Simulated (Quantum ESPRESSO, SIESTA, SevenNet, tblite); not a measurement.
# Bulk modulus two ways: random wurtzite alloy of AlN and GaN (72 atoms), QE, PBE

The cell holds 72 atoms (18 Ga, 36 N and 18 Al). Recipe: wurtzite AlN, 3 x 3 x 2 conventional cells, 18 of 36 Al sites given to Ga at random (x = 0.500), lattice by Vegard's rule (a = 3.151 Å, c = 5.083 Å); not relaxed, displaced by a Gaussian of 0.02 Å. Then the atoms were relaxed with SevenNet 0 in the fixed cell.

Calculated with Quantum ESPRESSO 7.5: PBE; plane waves, SSSP efficiency, 70/560 Ry; k-points Γ. The cell is scaled evenly by ±3 % in volume, and SevenNet 0 relaxes the atoms at each volume before the single point.

```
volume (Å³/atom)  energy less the middle row's (meV/atom)  pressure (GPa)
          10.597                                   16.998          11.400
          10.924                                    0.000           4.751
          11.252                                   -4.387          -0.973
```

Task: Find the bulk modulus at the middle volume from the pressures and from the energies, and check the printed pressure against the slope of the energy (1 meV/Å³ = 0.16022 GPa).

**Working.**

The step is h = 0.3277 Å³. From pressures: B = −V dP/dV = 10.924 × (11.400 − (-0.973)) / (2 × 0.3277) = 206 GPa.

From energies: B = V d²E/dV² = 10.924 × (16.998 + (-4.387)) / 0.3277² = 1283 meV/Å³ = 206 GPa.

Slope: P = −dE/dV = −(-4.387 − (16.998)) / (2 × 0.3277) = 32.6 meV/Å³ = 5.23 GPa, against 4.75 GPa printed.

The two moduli agree within 0 %.

A central difference over ±3 % overstates P by about B(1 + B′)(0.03)²/6, some 0.15 GPa for B′ = 4. The atoms follow SevenNet 0, so this level's forces do work along the path, which enters the energies but not the printed pressures. A stress printed at a finite cutoff holds the number of plane waves fixed and tends to come out low, which is the sign found here.

Limits: three points, a static cell at zero temperature, the cell shape held; the modulus is that at 4.8 GPa, not at zero pressure.

Measured cost of this study's runs, whether or not they are used above (AlGaN2, 72 atoms), on shared hosts:

| program | run | level | k-mesh | hardware | runs | wall time |
| --- | --- | --- | --- | --- | --- | --- |
| Quantum ESPRESSO's pw.x | SCF | PBE | 1×1×1 | 2 MPI ranks of Arm Neoverse V2 | 3 | 6.9 to 8.1 min each |

[Logs are printed without paths, hosts, clocks, repeated set-up lines and the standing remarks that a program may print on its own settings, such as how far it seeks lower states.]

[Hosts, paths, dates, database ids (printed as entryN), source tags and the programs' standing remarks are cut or masked in the printed files.]
